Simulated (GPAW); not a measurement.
# Work function of O/Ir(100) at several levels

How far do functional and basis move the work function of O/Ir(100)?

Program: GPAW 26.7.0. Level of theory: GPAW, PAW setups; slab in vacuum, relaxation, in the first sound run; inputs show where later runs differ. Results are calculated unless marked as measured.

## Step 1: Starting point

The cell holds 5 atoms: 4 Ir and 1 O. Its edges and angles: a = 2.715 Å, b = 2.715 Å, c = 24.534 Å, α = 90.0°, β = 90.0°, γ = 90.0°. Vacuum lies along c.

## Step 2: Relaxation

The atoms are relaxed first, since the surface dipole, and with it the work function, follows the positions of the outer layers. The lowest 2 atoms are held at bulk positions and keep their forces.

Contents of run.py:

```python
import json
import numpy as np
from ase import Atoms
from ase.constraints import FixAtoms
from ase.optimize import BFGS
from gpaw import GPAW, PW

slab = Atoms(
    ['Ir', 'Ir', 'Ir', 'Ir', 'O'],
    positions=[
        [1.35765, 1.35765, 9.00000],
        [0.00000, 0.00000, 10.92000],
        [1.35765, 1.35765, 12.84000],
        [0.00000, 0.00000, 14.76000],
        [1.35765, 1.35765, 15.53363]],
    cell=[[2.71529, 0.0, 0.0], [0.0, 2.71529, 0.0], [0.0, 0.0, 24.53363]],
    pbc=[True, True, False])

slab.calc = GPAW(mode=PW(500), xc='PBE', kpts={'size': (12, 12, 1), 'gamma': True},
                 occupations={'name': 'fermi-dirac', 'width': 0.1}, nbands='160%',
                 convergence={'density': 1e-05}, maxiter=200,
                 poissonsolver={'dipolelayer': 'xy'},
                 symmetry={'tolerance': 1e-3, 'extra_ids': [1, 1, 0, 0, 0]}, txt='slab.txt')
result = {}
slab.set_constraint(FixAtoms([0, 1]))
path = []
opt = BFGS(slab, maxstep=0.2)
opt.attach(lambda: path.append((slab.get_potential_energy(), slab.positions.tolist(), slab.get_forces().tolist())))
result['relaxed'] = bool(opt.run(fmax=0.03, steps=40))
result['path'] = path
energy = slab.get_potential_energy()
fermi = slab.calc.get_fermi_level()
v = slab.calc.get_electrostatic_potential().mean((0, 1)) - fermi
n = slab.calc.get_pseudo_density().mean((0, 1))
L = slab.cell[2, 2]
z = np.arange(len(v)) * L / len(v)
low, high = slab.positions[:, 2].min(), slab.positions[:, 2].max()
below, above = np.interp([low - 6.8, high + 6.8], z, v)
slopes = [np.interp(x, z, np.gradient(v, z)) for x in (low - 6.8, high + 6.8)]
eps = np.array([[slab.calc.get_eigenvalues(k, s) for k in range(len(slab.calc.get_ibz_k_points()))]
                for s in range(slab.calc.get_number_of_spins())]) - fermi
top, bottom = eps[eps < 0].max(), eps[eps > 0].min()
dipole = slab.get_dipole_moment()[2]
print(f'energy {energy:.4f} eV, Fermi level {fermi:.4f} eV, dipole {dipole:.5f} e A')
print(f'potential 6.8 A off the faces, from the Fermi level: lower {below:.4f} eV, upper {above:.4f} eV')
print(f'slope of the potential there: lower {slopes[0]:.5f}, upper {slopes[1]:.5f} eV/A')
print(f'nearest levels on the mesh: {top:.4f} and {bottom:.4f} eV')
print('magnetic moment', round(slab.get_magnetic_moment(), 3))
result.update(energy=energy, fermi=fermi, dipole=dipole, below=below, above=above, slopes=slopes, edges=[top, bottom],
              z=z.tolist(), v=v.tolist(), n=n.tolist(), positions=slab.positions.tolist(),
              forces=slab.get_forces(apply_constraint=False).tolist(), moments=slab.get_magnetic_moments().tolist())
json.dump(result, open('result.json', 'w'))
```

On the command line:

```bash
$ OMP_NUM_THREADS=1 OPENBLAS_NUM_THREADS=1 python run.py
```

The program printed:

```text
Step          Energy          fmax
BFGS:    0      -39.403457        4.031947
BFGS:    1      -39.721898        3.473665
BFGS:    2      -40.170492        1.340947
BFGS:    3      -40.196453        0.580076
BFGS:    4      -40.210119        0.590109
BFGS:    5      -40.277500        0.657559
BFGS:    6      -40.303384        0.444935
BFGS:    7      -40.307778        0.281762
BFGS:    8      -40.310497        0.110215
BFGS:    9      -40.310816        0.059501
BFGS:   10      -40.310997        0.003084
energy -40.2214 eV, Fermi level 0.8988 eV, dipole -0.05011 e A
potential 6.8 A off the faces, from the Fermi level: lower 5.5772 eV, upper 6.8037 eV
slope of the potential there: lower -0.00082, upper 0.00006 eV/A
nearest levels on the mesh: -0.0145 and 0.0110 eV
magnetic moment 0.0
```

Wall time 33 min (1 thread of Arm Neoverse V1, shared host); peak memory 0.32 GiB.

This run has no spin polarisation, although Ir can carry a moment.

Relaxation path:

```tsv
step	energy less that of the first step (eV)	largest force (eV/Å)
1	0.0000	4.0319
2	-0.3228	3.4737
3	-0.7856	1.3409
4	-0.8115	0.5801
5	-0.8251	0.5901
6	-0.8923	0.6576
7	-0.9182	0.4449
8	-0.9229	0.2818
9	-0.9259	0.1102
10	-0.9263	0.0595
11	-0.9265	0.0031
```

The atoms that moved most (Å):

```tsv
atom	dx	dy	dz	length
O5	0.000	0.000	0.429	0.429
Ir3	0.000	0.000	0.049	0.049
Ir4	0.000	0.000	0.034	0.034
```

Final coordinates:

```xyz
5
Lattice="2.7153 0.0000 0.0000 0.0000 2.7153 0.0000 0.0000 0.0000 24.5336" Properties=species:S:1:pos:R:3
Ir    1.3576    1.3576    9.0000
Ir    0.0000    0.0000   10.9200
Ir    1.3576    1.3576   12.8892
Ir    0.0000    0.0000   14.7940
O     1.3576    1.3576   15.9626
```

This step gave:

| Quantity | Value |
| --- | --- |
| dipole along the normal | -0.05011 e·Å |
| levels nearest the Fermi level on the mesh | -0.01450, 0.01101 eV from the Fermi level |
| upper work function | 6.804 eV |
| lower work function | 5.577 eV |

The electrostatic potential energy of an electron (without an applied field's), less the Fermi level, planar mean oscillates, so the rows of the table below give means over windows of 1.92 Å about each position, cut where the curve ends. Its maxima inside the range that stand out by 2 % of the span (Å: eV): 10.0: -4.31, 11.9: -4.08, 13.8: -5.06, 15.6: -9.12. Its minima: 9.0: -26.0, 10.9: -26.6, 12.9: -26.6, 14.8: -27.3, 15.9: -11.9.

Electrostatic potential energy of an electron (without an applied field's), less the Fermi level, planar mean against z; means over each step:

```tsv
z (Å)	electrostatic potential energy of an electron (without an applied field's), less the Fermi level, planar mean (eV)
0.96	5.64
2.88	5.58
4.80	5.57
6.72	5.19
8.64	-12.1
10.56	-14.7
12.48	-14.6
14.40	-15.5
16.32	-2.21
18.24	6.77
20.16	6.80
22.08	6.80
24.00	6.76
```

The pseudo valence density, planar mean oscillates, so the rows of the table below give means over windows of 1.92 Å about each position, cut where the curve ends. Its maxima inside the range that stand out by 2 % of the span (Å: e/Å³): 9.0: 1.99, 10.9: 2.00, 12.8: 1.98, 14.8: 1.98, 15.9: 1.02. Its minima: 10.0: 0.491, 11.9: 0.459, 13.8: 0.509, 15.5: 0.821.

Pseudo valence density, planar mean against z; means over each step:

z (Å), pseudo valence density, planar mean (e/Å³) and a bar:
```
     4.80       0.00 
     6.72       0.02 
     8.64       0.94 ##########################
    10.56       1.06 #############################
    12.48       1.04 #############################
    14.40       1.08 ##############################
    16.32       0.53 ###############
    18.24       0.00 
    20.16       0.00
```

The relaxation lowered the energy of the cell by 0.927 eV (energies extrapolated to zero smearing; the optimiser's log prints free energies). The largest force left on a free atom is 0.0031 eV/Å.

## Step 3: Plane waves, PBE

With the geometry fixed, the planar mean of the potential gives the vacuum level on each side.

This step: GPAW, PAW setups; slab in vacuum (GPAW 26.7.0).

Edit run.py of step 2 so:

```diff
@@ -3,4 +3,2 @@
 from ase import Atoms
-from ase.constraints import FixAtoms
-from ase.optimize import BFGS
 from gpaw import GPAW, PW
@@ -12,5 +10,5 @@
         [0.00000, 0.00000, 10.92000],
-        [1.35765, 1.35765, 12.84000],
-        [0.00000, 0.00000, 14.76000],
-        [1.35765, 1.35765, 15.53363]],
+        [1.35765, 1.35765, 12.88919],
+        [0.00000, -0.00000, 14.79403],
+        [1.35765, 1.35765, 15.96263]],
     cell=[[2.71529, 0.0, 0.0], [0.0, 2.71529, 0.0], [0.0, 0.0, 24.53363]],
@@ -22,10 +20,4 @@
                  poissonsolver={'dipolelayer': 'xy'},
-                 symmetry={'tolerance': 1e-3, 'extra_ids': [1, 1, 0, 0, 0]}, txt='slab.txt')
+                 symmetry={'tolerance': 1e-3}, txt='slab.txt')
 result = {}
-slab.set_constraint(FixAtoms([0, 1]))
-path = []
-opt = BFGS(slab, maxstep=0.2)
-opt.attach(lambda: path.append((slab.get_potential_energy(), slab.positions.tolist(), slab.get_forces().tolist())))
-result['relaxed'] = bool(opt.run(fmax=0.03, steps=40))
-result['path'] = path
 energy = slab.get_potential_energy()
```

The program printed:

```text
energy -40.2214 eV, Fermi level 0.8987 eV, dipole -0.05030 e A
potential 6.8 A off the faces, from the Fermi level: lower 5.5771 eV, upper 6.8039 eV
slope of the potential there: lower -0.00079, upper 0.00003 eV/A
nearest levels on the mesh: -0.0146 and 0.0109 eV
magnetic moment 0.0
```

Wall time 4 min (1 thread); peak memory 0.31 GiB.

Numbers from this step:

- dipole along the normal: -0.05030 e·Å
- levels nearest the Fermi level on the mesh: -0.01464, 0.01092 eV from the Fermi level

Table of electrostatic potential energy of an electron (without an applied field's), less the Fermi level, planar mean by z:

```tsv
z (Å)	electrostatic potential energy of an electron (without an applied field's), less the Fermi level, planar mean (eV)
0.0	6.19
0.5	5.58
1.0	5.58
1.5	5.58
2.0	5.58
2.5	5.58
3.0	5.58
3.5	5.58
4.0	5.58
4.5	5.58
5.0	5.57
5.5	5.57
6.0	5.55
6.5	5.49
7.0	5.26
7.5	4.34
8.0	0.715
8.5	-11.9
9.0	-26.0
9.5	-12.8
10.0	-4.48
10.5	-16.1
11.0	-26.0
11.5	-10.6
12.0	-4.50
12.5	-17.4
13.0	-25.7
13.5	-10.0
14.0	-6.17
14.5	-21.4
15.0	-24.3
15.5	-9.84
16.0	-11.1
16.5	2.87
17.0	6.21
17.5	6.70
18.0	6.78
18.5	6.80
19.0	6.80
19.5	6.80
20.0	6.80
20.5	6.80
21.0	6.80
21.5	6.80
22.0	6.80
22.5	6.80
23.0	6.80
23.5	6.80
24.0	6.80
```

The pseudo valence density, planar mean oscillates, so the rows of the table below give means over windows of 1.92 Å about each position, cut where the curve ends. Its maxima inside the range that stand out by 2 % of the span (Å: e/Å³): 9.0: 1.99, 10.9: 2.00, 12.8: 1.98, 14.8: 1.98, 15.9: 1.02. Its minima: 10.0: 0.491, 11.9: 0.459, 13.8: 0.509, 15.5: 0.821.

Table of pseudo valence density, planar mean by z; means over each step:

z (Å), pseudo valence density, planar mean (e/Å³) and a bar:
```
     4.80       0.00 
     6.72       0.02 
     8.64       0.94 ##########################
    10.56       1.06 #############################
    12.48       1.04 #############################
    14.40       1.08 ##############################
    16.32       0.53 ###############
    18.24       0.00 
    20.16       0.00
```

Force by atom:

```tsv
atom	x (eV/Å)	y (eV/Å)	z (eV/Å)	size
Ir1	0.000	0.000	0.868	0.868
Ir2	0.000	0.000	-0.909	0.909
Ir3	0.000	0.000	-0.003	0.003
Ir4	0.000	0.000	0.004	0.004
O5	0.000	0.000	-0.006	0.006
```

The potential is flat to 7.9e-4 eV/Å where it is read, so the vacuum is wide enough.

## Step 4: Self-consistent run: xc = "revPBE"

The same geometry under revPBE, to see how far the functional moves the levels against the vacuum.

Edit run.py of step 3 so:

```diff
@@ -16,3 +16,3 @@
 
-slab.calc = GPAW(mode=PW(500), xc='PBE', kpts={'size': (12, 12, 1), 'gamma': True},
+slab.calc = GPAW(mode=PW(500), xc='revPBE', kpts={'size': (12, 12, 1), 'gamma': True},
                  occupations={'name': 'fermi-dirac', 'width': 0.1}, nbands='160%',
```

The program printed:

```text
energy -37.9800 eV, Fermi level 1.0053 eV, dipole -0.04983 e A
potential 6.8 A off the faces, from the Fermi level: lower 5.4468 eV, upper 6.6620 eV
slope of the potential there: lower -0.00078, upper 0.00003 eV/A
nearest levels on the mesh: -0.0160 and 0.0109 eV
magnetic moment 0.0
```

Wall time 3.8 min (1 thread); peak memory 0.32 GiB.

Numbers from this step:

```
dipole along the normal                    : -0.04983 e·Å
levels nearest the Fermi level on the mesh : -0.01601, 0.01086 eV from the Fermi level
upper work function                        : 6.662 eV
lower work function                        : 5.447 eV
```

The electrostatic potential energy of an electron (without an applied field's), less the Fermi level, planar mean oscillates, so the rows of the table below give means over windows of 1.92 Å about each position, cut where the curve ends. Its maxima inside the range that stand out by 2 % of the span (Å: eV): 10.0: -4.37, 11.9: -4.14, 13.8: -5.12, 15.6: -9.19. Its minima: 9.0: -26.1, 10.9: -26.7, 12.9: -26.6, 14.8: -27.4, 15.9: -12.0.

The electrostatic potential energy of an electron (without an applied field's), less the Fermi level, planar mean by z; means over each step:

```tsv
z (Å)	electrostatic potential energy of an electron (without an applied field's), less the Fermi level, planar mean (eV)
0.96	5.51
2.88	5.45
4.80	5.44
6.72	5.07
8.64	-12.2
10.56	-14.7
12.48	-14.7
14.40	-15.5
16.32	-2.31
18.24	6.63
20.16	6.66
22.08	6.66
24.00	6.62
```

The pseudo valence density, planar mean oscillates, so the rows of the table below give means over windows of 1.92 Å about each position, cut where the curve ends. Its maxima inside the range that stand out by 2 % of the span (Å: e/Å³): 9.0: 1.99, 10.9: 2.00, 12.8: 1.99, 14.8: 1.99, 15.9: 1.02. Its minima: 10.0: 0.490, 11.9: 0.458, 13.8: 0.509, 15.5: 0.821.

Table of pseudo valence density, planar mean by z; means over each step:

```tsv
z (Å)	pseudo valence density, planar mean (e/Å³)
4.80	8.7e-5
6.72	0.0161
8.64	0.939
10.56	1.06
12.48	1.04
14.40	1.08
16.32	0.526
18.24	0.00230
20.16	4.2e-6
```

Force by atom:

```tsv
atom	x (eV/Å)	y (eV/Å)	z (eV/Å)	size
Ir1	0.000	0.000	0.700	0.700
Ir2	0.000	0.000	-0.894	0.894
Ir3	0.000	0.000	-0.020	0.020
Ir4	0.000	0.000	-0.009	0.009
O5	0.000	0.000	0.170	0.170
```

The upper face's work function is 6.662 eV, against 6.804 eV in the first plane-wave PBE run at this geometry.

## Step 5: Self-consistent run: xc = "LDA"

The same geometry under LDA, to see how far the functional moves the levels against the vacuum.

Edit run.py of step 4 so:

```diff
@@ -16,3 +16,3 @@
 
-slab.calc = GPAW(mode=PW(500), xc='revPBE', kpts={'size': (12, 12, 1), 'gamma': True},
+slab.calc = GPAW(mode=PW(500), xc='LDA', kpts={'size': (12, 12, 1), 'gamma': True},
                  occupations={'name': 'fermi-dirac', 'width': 0.1}, nbands='160%',
```

The program printed:

```text
energy -46.4558 eV, Fermi level 0.5464 eV, dipole -0.05157 e A
potential 6.8 A off the faces, from the Fermi level: lower 5.9203 eV, upper 7.1783 eV
slope of the potential there: lower -0.00079, upper 0.00003 eV/A
nearest levels on the mesh: -0.0091 and 0.0046 eV
magnetic moment 0.0
```

Run time: 3.3 min. Hardware: 1 thread; peak memory 0.32 GiB.

Numbers from this step:

| Property | Result |
| --- | --- |
| dipole along the normal | -0.05157 e·Å |
| levels nearest the Fermi level on the mesh | -0.009057, 0.004593 eV from the Fermi level |
| upper work function | 7.178 eV |
| lower work function | 5.920 eV |

Table of electrostatic potential energy of an electron (without an applied field's), less the Fermi level, planar mean by z:

z (Å), electrostatic potential energy of an electron (without an applied field's), less the Fermi level, planar mean (eV) and a bar from the least value:
```
      0.0        6.5 #############################
      0.5        5.9 #############################
      1.0        5.9 #############################
      1.5        5.9 #############################
      2.0        5.9 #############################
      2.5        5.9 #############################
      3.0        5.9 #############################
      3.5        5.9 #############################
      4.0        5.9 #############################
      4.5        5.9 #############################
      5.0        5.9 #############################
      5.5        5.9 #############################
      6.0        5.9 #############################
      6.5        5.8 #############################
      7.0        5.6 #############################
      7.5        4.7 ############################
      8.0        1.0 ########################
      8.5      -11.6 #############
      9.0      -25.6 
      9.5      -12.4 ############
     10.0       -4.1 ####################
     10.5      -15.8 #########
     11.0      -25.7 
     11.5      -10.2 ##############
     12.0       -4.1 ####################
     12.5      -17.0 ########
     13.0      -25.4 
     13.5       -9.6 ###############
     14.0       -5.8 ##################
     14.5      -21.0 ####
     15.0      -24.0 ##
     15.5       -9.5 ###############
     16.0      -10.8 ##############
     16.5        3.2 ##########################
     17.0        6.6 #############################
     17.5        7.1 ##############################
     18.0        7.2 ##############################
     18.5        7.2 ##############################
     19.0        7.2 ##############################
     19.5        7.2 ##############################
     20.0        7.2 ##############################
     20.5        7.2 ##############################
     21.0        7.2 ##############################
     21.5        7.2 ##############################
     22.0        7.2 ##############################
     22.5        7.2 ##############################
     23.0        7.2 ##############################
     23.5        7.2 ##############################
     24.0        7.2 ##############################
```

The upper face's work function is 7.178 eV, against 6.804 eV in the first plane-wave PBE run at this geometry.

## Step 6: OptPBE vdW: xc = "optPBE-vdW"

The same geometry under optPBE-vdW, to see how far the functional moves the levels against the vacuum (the van der Waals functionals take revPBE setups).

Edit run.py of step 5 so:

```diff
@@ -16,3 +16,3 @@
 
-slab.calc = GPAW(mode=PW(500), xc='LDA', kpts={'size': (12, 12, 1), 'gamma': True},
+slab.calc = GPAW(mode=PW(500), xc='optPBE-vdW', kpts={'size': (12, 12, 1), 'gamma': True},
                  occupations={'name': 'fermi-dirac', 'width': 0.1}, nbands='160%',
```

The program printed:

```text
energy -107.7355 eV, Fermi level 0.7284 eV, dipole -0.05641 e A
potential 6.8 A off the faces, from the Fermi level: lower 5.7378 eV, upper 7.1145 eV
slope of the potential there: lower -0.00081, upper 0.00003 eV/A
nearest levels on the mesh: -0.0255 and 0.0093 eV
magnetic moment 0.0
```

Wall time 3.9 min (1 thread); peak memory 0.46 GiB.

Numbers from this step:

```yaml
dipole_along_the_normal: -0.05641 e·Å
levels_nearest_the_fermi_level_on_the_mesh: -0.02550, 0.009296 eV from the Fermi level
upper_work_function: 7.114 eV
lower_work_function: 5.738 eV
```

Electrostatic potential energy of an electron (without an applied field's), less the Fermi level, planar mean against z:

```tsv
z (Å)	electrostatic potential energy of an electron (without an applied field's), less the Fermi level, planar mean (eV)
0.0	6.43
0.5	5.74
1.0	5.74
1.5	5.74
2.0	5.74
2.5	5.74
3.0	5.74
3.5	5.74
4.0	5.74
4.5	5.74
5.0	5.73
5.5	5.73
6.0	5.71
6.5	5.63
7.0	5.37
7.5	4.41
8.0	0.743
8.5	-11.9
9.0	-25.8
9.5	-12.8
10.0	-4.51
10.5	-16.1
11.0	-25.9
11.5	-10.5
12.0	-4.52
12.5	-17.3
13.0	-25.6
13.5	-9.98
14.0	-6.18
14.5	-21.3
15.0	-24.2
15.5	-9.72
16.0	-10.9
16.5	3.08
17.0	6.47
17.5	7.00
18.0	7.09
18.5	7.11
19.0	7.11
19.5	7.11
20.0	7.11
20.5	7.11
21.0	7.11
21.5	7.11
22.0	7.11
22.5	7.11
23.0	7.11
23.5	7.11
24.0	7.11
```

The upper face's work function is 7.114 eV, against 6.804 eV in the first plane-wave PBE run at this geometry.

(Part 1 of 2 ends here.)

[Logs are printed without paths, hosts, clocks, repeated set-up lines and the standing remarks that a program may print on its own settings, such as how far it seeks lower states.]

[Hosts, paths, dates, database ids (printed as entryN), source tags and the programs' standing remarks are cut or masked in the printed files.]
